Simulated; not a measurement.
# Simulated STM of Au(100)-c(2x2)-Cl, top site, part 2 of 3

What would an STM show on Au(100)-c(2x2)-Cl, top site at several biases?

Plane-wave DFT, PBE, built-in PAW (the session's first sound run).

So far, work function, upper face (eV): step 2 (relaxing the slab) 7.07.

### Step 3. Images and spectra

This step: plane-wave DFT, PBE, built-in PAW; Tersoff-Hamann images.

In the Tersoff-Hamann model the current follows the density of the states between the Fermi level and the bias, at the tip's place. That density is a faint tail, so the mesh is dense, empty bands are added and converged tightly, and narrow windows give the spectrum.

Contents of input.yaml:

```yaml
crystal:
  lattice:
    - [4.08, 0.0, 0.0]
    - [0.0, 4.08, 0.0]
    - [0.0, 0.0, 25.5471332885]
  atoms:
    - { symbol: Au, position: [0.0, 0.5, 0.3327183486] }
    - { symbol: Au, position: [0.5, 0.0, 0.3327183486] }
    - { symbol: Au, position: [0.0, 0.0, 0.4125707523] }
    - { symbol: Au, position: [0.5, 0.5, 0.4125707523] }
    - { symbol: Au, position: [0.0, 0.5, 0.4968169261] }
    - { symbol: Au, position: [0.5, 0.0, 0.4968169261] }
    - { symbol: Au, position: [0.0, 0.0, 0.5800475272] }
    - { symbol: Au, position: [0.5, 0.5, 0.5793869896] }
    - { symbol: Cl, position: [0.0, 0.0, 0.6709623706] }
kpoints:
  mp_grid: { grid: [14, 14, 1] }
hamiltonian:
  xc: pbe
scf:
  occupations: { method: fermi_dirac, width: 0.05 }
  convergence: { dr2_threshold: 1.0e-09 }
  n_extra_bands: 20
efield:
  axis: 3
  dipole_correction: true
  ramp_position: 0.97
  ramp_width: 0.06
output:
  band_densities:
    - { e_range: [-0.3, 0] }
    - { e_range: [-1.0, 0] }
    - { e_range: [-2.0, 0] }
    - { e_range: [0, 0.3] }
    - { e_range: [0, 1.0] }
    - { e_range: [0, 2.0] }
    - { e_range: [-2.0, -1.8] }
    - { e_range: [-1.8, -1.6] }
    - { e_range: [-1.6, -1.4] }
    - { e_range: [-1.4, -1.2] }
    - { e_range: [-1.2, -1.0] }
    - { e_range: [-1.0, -0.8] }
    - { e_range: [-0.8, -0.6] }
    - { e_range: [-0.6, -0.4] }
    - { e_range: [-0.4, -0.2] }
    - { e_range: [-0.2, 0.0] }
    - { e_range: [0.0, 0.2] }
    - { e_range: [0.2, 0.4] }
    - { e_range: [0.4, 0.6] }
    - { e_range: [0.6, 0.8] }
    - { e_range: [0.8, 1.0] }
    - { e_range: [1.0, 1.2] }
    - { e_range: [1.2, 1.4] }
    - { e_range: [1.4, 1.6] }
    - { e_range: [1.6, 1.8] }
    - { e_range: [1.8, 2.0] }
  band_residual_tolerance: 0.0001
  dos: { projected: true, e_range: [-5, 4] }
  write_potential: true
  write_density: true
  volumetric_format: npy
```

Command:

```sh
$ dft run input.yaml --threads 4 --pin off --max-ram 6144MiB --backend cpu --events-out ev --progress --plain --runs-dir out
```

Numbers of over 12 decimals in the logs are rounded to 6 here.

The log of the run:

```text
[...]
Crystal: 9 atoms, lattice volume = 425.268 Å³
Basis set: ecut = 420 eV, 8341 PW (Γ)
Bands: 100, of which v1, the nominal top of the filled ones, is band 80 counted from 1 (79 counted from 0)
Symmetry: 8 space group operations
[...]
k-points: 36 of 196
[...]
SCF iter   1: F=—  HF=-106272.990595 eV  |F-HF|=—  |Δ(HF+E_count)|=         —  Δρ=2.86e-3  dr2=3.36e-1  ethr=1.77e-3  p=-0.188 e·Å  D=-8.02e-2 V/Å  ΔV_dip=2.05 eV  dr2_dipole=3.82e-4  V_vac-E_F(+/−)=6.75/4.71 eV  ⟨swp⟩=8.1  Hψ=16232  notcnv=0  defer=257
[...]
SCF iter  10: F=-106272.976182 eV  HF=-106272.976182 eV  |F-HF|=1.44e-9  |Δ(HF+E_count)|=   2.34e-9  Δρ=1.88e-7  dr2=1.02e-10  ethr=1.00e-12  p=-0.183 e·Å  D=-7.80e-2 V/Å  ΔV_dip=1.99 eV  dr2_dipole=7.56e-13  V_vac-E_F(+/−)=7.02/5.03 eV  ⟨swp⟩=23.2  Hψ=17004  notcnv=0
SCF 1 converged in 10 iterations: F = -106272.976182 eV  dr2 = 1.02e-10
[...]
SCF converged after 10 iterations
Free energy (F): -106272.976182 eV
[...]
Internal energy: -106272.958409 eV  (E = F + TS)
E sigma→0 (E₀):  -106272.967295 eV
Entropy (-TS):   -0.017773 eV (-1.975 meV/atom)
Fermi energy:    2.913911 eV
Dipole field:    D = -0.077958 V/Å  (p = -0.183216 e·Å, saw-weighted, corrected)
Work function:   Φ+ = 7.0243 eV   Φ− = 5.0327 eV
[...]
--- Band table (eV; the first three rows and the last of 36) ---
  k-point 0: bands = [... 76 lower, 1.8797, 2.0201, 2.0201, 3.3750, 5.3692, 5.3692, 5.6451, 7.5891, ... 16 higher]
  k-point 1: bands = [... 76 lower, 1.7782, 1.9853, 2.0535, 3.4978, 4.8598, 5.5613, 5.6960, 6.7615, ... 16 higher]
  k-point 2: bands = [... 76 lower, 1.8049, 2.0027, 2.0865, 3.7724, 3.8931, 5.5072, 5.9902, 6.0664, ... 16 higher]
  k-point 35: bands = [... 76 lower, 2.8241, 2.8241, 2.8408, 2.9970, 3.0996, 3.1009, 3.6196, 3.6196, ... 16 higher]
--- Band densities, each state counted as filled ---
  window                                       electrons  max residual (eV)  cut levels
  e_range: [-0.3, 0]                            0.683673             2.4e-6           0
  e_range: [-1, 0]                              4.357143             2.7e-6           0
  e_range: [-2, 0]                             14.938776             2.9e-6           0
  e_range: [0, 0.3]                             1.030612             1.9e-5           0
  e_range: [0, 1]                               2.714286             4.9e-5           0
  e_range: [0, 2]                               5.285714             4.9e-5           0
  e_range: [-2, -1.8]                           4.377551             2.8e-6           0
  e_range: [-1.8, -1.6]                         2.040816             2.9e-6           0
  e_range: [-1.6, -1.4]                         1.306122             2.9e-6           0
  e_range: [-1.4, -1.2]                         1.357143             2.4e-6           0
  e_range: [-1.2, -1]                           1.500000             2.5e-6           0
  e_range: [-1, -0.8]                           1.959184             2.7e-6           0
  e_range: [-0.8, -0.6]                         0.938776             2.7e-6           0
  e_range: [-0.6, -0.4]                         0.448980             2.6e-6           0
  e_range: [-0.4, -0.2]                         0.612245             2.5e-6           0
  e_range: [-0.2, 0]                            0.397959             2.4e-6           0
  e_range: [0, 0.2]                             0.724490             1.9e-5           0
  e_range: [0.2, 0.4]                           0.510204             2.3e-5           0
  e_range: [0.4, 0.6]                           0.418367             2.7e-5           0
  e_range: [0.6, 0.8]                           0.551020             4.5e-5           0
  e_range: [0.8, 1]                             0.510204             4.9e-5           0
  e_range: [1, 1.2]                             0.571429             3.3e-5           0
  e_range: [1.2, 1.4]                           0.448980             3.2e-5           0
  e_range: [1.4, 1.6]                           0.571429             3.0e-5           0
  e_range: [1.6, 1.8]                           0.653061             2.6e-5           0
  e_range: [1.8, 2]                             0.326531             3.0e-5           0
```

It took 65 s on 4 threads of Arm Neoverse V2, shared host; peak memory 2.1 GiB.

Numbers from this step:

```
energy at zero smearing        : -106272.9673 eV
work function, upper face      : 7.024 eV
work function, lower face      : 5.033 eV
dipole along the normal        : -0.1832 e·Å
decay constant at -0.3 V       : 1.550 Å⁻¹
decay constant at -1 V         : 1.568 Å⁻¹
decay constant at -2 V         : 1.587 Å⁻¹
decay constant at +0.3 V       : 1.519 Å⁻¹
decay constant at +1 V         : 1.414 Å⁻¹
decay constant at +2 V         : 1.357 Å⁻¹
step between the vacuum levels : 1.992 eV
```

Tip height over the top atom over a1 and a2. Constant current at the density 1.672e-07 e/Å^3, sample bias +1 V.

Ten even steps from '_' (4.21 Å) to '@' (4.70 Å), each cell a mean:
```
@@@@@@@@@@%%%%%%####**++++++======++++++**####%%%%%%@@@@@@@@
@@@@@@@@@@%%%%####****++++==========++++****####%%%%@@@@@@@@
@@@@@@@@%%%%%%####****++++==========++++****####%%%%%%@@@@@@
%%%%%%%%%%######****++======------======++****######%%%%%%%%
%%%%%%%%######****++====--------------====++****######%%%%%%
##########****++++====----::::::::::----====++++****########
**********++++++====----::::......::::----====++++++********
******++++++====----::::..............::::----====++++++****
++++++++======----::::....__________....::::----======++++++
++++========----::::....______________....::::----========++
==========------::::....______________....::::------========
++==========----::::....______________....::::----==========
++++++++======----::::....__________....::::----======++++++
++++++++++++====----::::..............::::----====++++++++++
**********++++====----::::::......::::::----====++++********
########******++++====----::::::::::----====++++******######
%%%%%%######****++++====--------------====++++****######%%%%
%%%%%%%%%%######**++++======------======++++**######%%%%%%%%
@@@@@@%%%%%%####****++++==============++++****####%%%%%%@@@@
@@@@@@@@@@%%%%####****++++==========++++****####%%%%@@@@@@@@
@@@@@@@@@@%%%%%%####**++++++======++++++**####%%%%%%@@@@@@@@
@@@@@@@@@@@@%%%%####****++++======++++****####%%%%@@@@@@@@@@
```
Columns: a1 from 0 to 0.967; rows upwards: a2 from 0 to 0.967.

Tip height over the top atom over a1 and a2. Constant current at the density 2.605e-06 e/Å^3, sample bias -0.3 V.

Ten even steps from '0' (2.03 Å) to '9' (3.34 Å), each cell a mean:
```
999999988877665556677888999999
999999888776655555667788899999
999999888776655555667788899999
999988887766554445566778888999
888888877665544444556677888888
888887776655443334455667778888
777777666554333233345566677777
777766655443322222334455666777
666665554432211111223445556666
555555444322110001122344455555
555554443321100000112334445555
555555443322100000122334455555
666655544332211011223344555666
766666655443221112234455666666
777777665544332223344556677777
888877776655443334455667777888
888888777665544444556677788888
999988887766554445566778888999
999998887776655555667778889999
999999888776655555667788899999
999999988777665556677788999999
999999988877665556677888999999
```
Columns: a1 from 0 to 0.967; rows upwards: a2 from 0 to 0.967.

Tip height over the top atom over a1 and a2. Constant current at the density 2.458e-08 e/Å^3, sample bias -0.3 V.

Ten even steps from '0' (4.02 Å) to '9' (4.74 Å), each cell a mean:
```
999999888776655555667788899999
999999887776655555667778899999
999998887766555555566778889999
999888877665544444556677888899
888887776655444444455667778888
888777766554433333445566777788
777776655443322222334455667777
666666554433221112233445566666
666555544322111011122344555566
555554443321100000112334445555
555554433221000000012233445555
555554443221100000112234445555
666555443322110001122334455566
666665554432211111223445556666
777766655443322222334455666777
777777665544333333344556677777
888887776655443334455667778888
998888777665544444556677788889
999988877766555455566777888999
999999887766655555666778899999
999999888776655555667788899999
999999888776655555667788899999
```
Columns: a1 from 0 to 0.967; rows upwards: a2 from 0 to 0.967.

Tip height over the top atom over a1 and a2. Constant current at the density 1.567e-07 e/Å^3, sample bias -1 V.

Values in Å, 12 rows by 16 columns, each cell a mean:
```
4.66 4.65 4.63 4.61 4.57 4.53 4.49 4.47 4.46 4.48 4.51 4.55 4.59 4.62 4.64 4.66
4.64 4.63 4.61 4.58 4.55 4.51 4.47 4.44 4.44 4.45 4.49 4.53 4.57 4.60 4.62 4.64
4.60 4.59 4.57 4.54 4.50 4.46 4.42 4.39 4.39 4.41 4.44 4.48 4.52 4.56 4.58 4.60
4.55 4.54 4.52 4.49 4.45 4.41 4.37 4.34 4.33 4.35 4.38 4.43 4.47 4.51 4.53 4.55
4.50 4.49 4.47 4.44 4.40 4.35 4.30 4.27 4.26 4.28 4.32 4.37 4.42 4.45 4.48 4.50
4.47 4.46 4.44 4.41 4.36 4.32 4.27 4.24 4.23 4.25 4.29 4.34 4.38 4.42 4.45 4.47
4.48 4.47 4.45 4.42 4.37 4.33 4.28 4.25 4.24 4.26 4.30 4.35 4.39 4.43 4.46 4.48
4.52 4.51 4.49 4.46 4.42 4.37 4.33 4.29 4.29 4.31 4.35 4.39 4.44 4.47 4.50 4.51
4.57 4.56 4.54 4.51 4.48 4.43 4.39 4.36 4.35 4.37 4.41 4.45 4.49 4.53 4.55 4.57
4.62 4.61 4.59 4.56 4.52 4.48 4.44 4.42 4.41 4.43 4.46 4.50 4.54 4.57 4.60 4.61
4.65 4.64 4.62 4.60 4.56 4.52 4.48 4.46 4.45 4.47 4.50 4.54 4.58 4.61 4.63 4.65
4.66 4.66 4.64 4.61 4.58 4.54 4.50 4.47 4.47 4.48 4.52 4.55 4.59 4.62 4.65 4.66
```
Columns: a1 from 0 to 0.967; rows upwards: a2 from 0 to 0.967.

Density over a1 and a2. Constant height 4.5 Å over the top atom, sample bias -0.3 V.

Values in units of 1e-8 e/Å³, 12 rows by 16 columns, each cell a mean:
```
5.2 5.0 4.6 4.0 3.4 2.8 2.3 2.0 1.9 2.1 2.5 3.0 3.6 4.3 4.8 5.1
4.7 4.5 4.1 3.6 3.0 2.5 2.1 1.8 1.7 1.9 2.2 2.7 3.3 3.8 4.3 4.6
3.8 3.7 3.4 3.0 2.5 2.0 1.7 1.5 1.4 1.6 1.8 2.2 2.7 3.2 3.5 3.8
3.0 2.9 2.7 2.3 2.0 1.6 1.3 1.1 1.1 1.2 1.4 1.8 2.1 2.5 2.8 3.0
2.3 2.2 2.0 1.8 1.5 1.2 1.0 0.9 0.8 0.9 1.1 1.3 1.6 1.9 2.1 2.3
2.0 1.9 1.8 1.5 1.3 1.1 0.9 0.7 0.7 0.8 0.9 1.2 1.4 1.6 1.8 2.0
2.1 2.0 1.8 1.6 1.3 1.1 0.9 0.8 0.8 0.8 1.0 1.2 1.5 1.7 1.9 2.1
2.5 2.4 2.2 2.0 1.6 1.4 1.1 1.0 0.9 1.0 1.2 1.5 1.8 2.1 2.4 2.5
3.3 3.2 2.9 2.6 2.2 1.8 1.5 1.3 1.2 1.4 1.6 2.0 2.4 2.8 3.1 3.3
4.2 4.0 3.7 3.2 2.7 2.2 1.8 1.6 1.5 1.7 2.0 2.4 2.9 3.4 3.9 4.1
4.9 4.7 4.3 3.8 3.2 2.6 2.2 1.9 1.8 2.0 2.4 2.9 3.5 4.1 4.5 4.9
5.3 5.1 4.6 4.1 3.4 2.8 2.3 2.0 2.0 2.1 2.5 3.1 3.7 4.3 4.9 5.2
```
Columns: a1 from 0 to 0.967; rows upwards: a2 from 0 to 0.967.

The local density of states 4 A over the top atom by energy, zero at the Fermi level; values in e/(Å³ eV):

| energy (eV) | mean over the cell | over Cl (atom 9) | over Au (atom 7) |
| --- | --- | --- | --- |
| -1.90 | 1.7e-7 | 3.8e-7 | 3.8e-7 |
| -1.70 | 1.8e-7 | 2.5e-7 | 2.5e-7 |
| -1.50 | 4.5e-7 | 5.9e-7 | 5.9e-7 |
| -1.30 | 8.8e-7 | 1.4e-6 | 1.4e-6 |
| -1.10 | 1.6e-6 | 2.2e-6 | 2.2e-6 |
| -0.90 | 1.5e-6 | 2.2e-6 | 2.2e-6 |
| -0.70 | 7.5e-7 | 1.6e-6 | 1.6e-6 |
| -0.50 | 4.0e-7 | 7.5e-7 | 7.5e-7 |
| -0.30 | 7.4e-7 | 1.7e-6 | 1.7e-6 |
| -0.10 | 2.9e-7 | 7.2e-7 | 7.2e-7 |
| 0.10 | 7.3e-7 | 1.8e-6 | 1.8e-6 |
| 0.30 | 4.9e-7 | 1.3e-6 | 1.3e-6 |
| 0.50 | 5.6e-7 | 1.1e-6 | 1.1e-6 |
| 0.70 | 4.9e-7 | 8.3e-7 | 8.3e-7 |
| 0.90 | 1.1e-6 | 2.0e-6 | 2.0e-6 |
| 1.10 | 1.1e-6 | 2.2e-6 | 2.2e-6 |
| 1.30 | 6.9e-7 | 1.5e-6 | 1.5e-6 |
| 1.50 | 8.8e-7 | 1.7e-6 | 1.7e-6 |
| 1.70 | 1.6e-6 | 2.9e-6 | 2.9e-6 |
| 1.90 | 3.9e-7 | 8.2e-7 | 8.2e-7 |

States from 0 to 0.3 eV. Table of planar mean of the window's density by height over the top atom:

| height over the top atom (Å) | planar mean of the window's density (e/Å³) |
| --- | --- |
| 1.50 | 4.1e-4 |
| 1.75 | 2.0e-4 |
| 2.00 | 9.5e-5 |
| 2.25 | 4.5e-5 |
| 2.50 | 2.1e-5 |
| 2.75 | 1.0e-5 |
| 3.00 | 4.7e-6 |
| 3.25 | 2.2e-6 |
| 3.50 | 1.0e-6 |
| 3.75 | 4.8e-7 |
| 4.00 | 2.2e-7 |
| 4.25 | 1.0e-7 |
| 4.50 | 4.9e-8 |
| 4.75 | 2.3e-8 |
| 5.00 | 1.1e-8 |
| 5.25 | 5.1e-9 |
| 5.50 | 2.4e-9 |
| 5.75 | 1.2e-9 |
| 6.00 | 5.5e-10 |
| 6.25 | 2.7e-10 |
| 6.50 | 1.3e-10 |
| 6.75 | 6.6e-11 |

Projected DOS per atom over height of the atomic layer and energy from the Fermi level. Layers: Au2 Au2 Au2 Au2 Cl from below.

Ten even steps from '0' (0.05 states/eV) to '9' (3.43 states/eV), each cell a mean:
```
00000
00000
00000
00000
00000
00000
00000
00000
00000
00000
00001
00018
00029
21223
77661
96471
85561
84671
73461
77871
56662
46561
```
Columns: height of the atomic layer (Å) from 8.5 to 17.1 (not evenly spaced); rows upwards: energy from the Fermi level (eV) from -4.97 to 3.92.

Band density in the ca plane at fractional y = 0.000, with atoms of Au and Cl within 0.2 Å of it.

Ten steps, logarithmic in the rise over the least value, from '0' (0.000 Å⁻³) to '9' (0.057 Å⁻³), each cell a mean:
```
33322456654322346888873687776310000000000000
33332334433333334456542567764210000000000000
33433233333334333234431245543100000000000000
45543222332355543333320122221000000000000000
56754222222367643332210001110000000000000000
57864222222368743332210000100000000000000000
46643222222356643332210011111000000000000000
44433223333344433234321134432100000000000000
33332233333333333346531456654210000000000000
33322345544322345677652577775310000000000000
33322567665322347999983685786310000000000000
```
Columns run along c (16.0 Å, from fractional 0.31 to 0.94 of the cell), rows up along a (4.1 Å). Atoms in or near the plane, at fractional coordinates: Au at (0.33, 0.50), Au at (0.41, 0.00), Au at (0.50, 0.50), Au at (0.58, 0.00), Cl at (0.67, 0.00).

Band density in the ca plane at fractional y = 0.000, with atoms of Au and Cl within 0.2 Å of it.

Ten steps, logarithmic in the rise over the least value, from '0' (0.00 Å⁻³) to '9' (0.48 Å⁻³), each cell a mean:
```
12212345542211235788862689975310000000000000
22221233332111224566642689975210000000000000
22221122221233222333322467753200000000000000
34431111111345532111111244432100000000000000
35642111111356643211100112211000000000000000
35653111111356643211000011110000000000000000
34532111111356542111100123321000000000000000
23321112111234322222211356643100000000000000
22221223222222223455532578864200000000000000
22212244432111235777752689975210000000000000
12112356543211236899972676775310000000000000
```
Columns run along c (16.0 Å, from fractional 0.31 to 0.94 of the cell), rows up along a (4.1 Å). Atoms in or near the plane, at fractional coordinates: Au at (0.33, 0.50), Au at (0.41, 0.00), Au at (0.50, 0.50), Au at (0.58, 0.00), Cl at (0.67, 0.00).

Band density in the ca plane at fractional y = 0.000, with atoms of Au and Cl within 0.2 Å of it.

Ten steps, logarithmic in the rise over the least value, from '0' (0.00 × 1e-1 Å⁻³) to '9' (8.56 × 1e-1 Å⁻³), each cell a mean:
```
11112588874211235899973689975310000000000000
22222466663222234677753689975210000000000000
44432233432244433345432467753200000000000000
67764111222467753222211345432100000000000000
68875211113688864211101122221000000000000000
68875211113689864211000112211000000000000000
67875211113578763211111233321000000000000000
56653122222356542233322356643100000000000000
33322355543223323566642578864200000000000000
22212577764211235788863689985310000000000000
11112578864211236899973676775310000000000000
```
Columns run along c (16.0 Å, from fractional 0.31 to 0.94 of the cell), rows up along a (4.1 Å). Atoms in or near the plane, at fractional coordinates: Au at (0.33, 0.50), Au at (0.41, 0.00), Au at (0.50, 0.50), Au at (0.58, 0.00), Cl at (0.67, 0.00).

By hand: a state at energy E under a flat barrier decays with κ = 0.512 √(barrier in eV) Å⁻¹. For the window at +0.3 V the mean barrier is 7.02 − (+0.15) = 6.87 eV, so κ = 1.34 Å⁻¹ for states at the zone centre; the fit gives 1.52 Å⁻¹. It is larger, as for states with momentum along the surface, which decay faster.

Over the biases and setpoints the corrugation runs from 0.33 to 1.5 Å.

[end of part 2 of 3]

[Logs are printed without paths, hosts, clocks, repeated set-up lines and the standing remarks that a program may print on its own settings, such as how far it seeks lower states.]

[Hosts, paths, dates, database ids (printed as entryN), source tags and the programs' standing remarks are cut or masked in the printed files.]
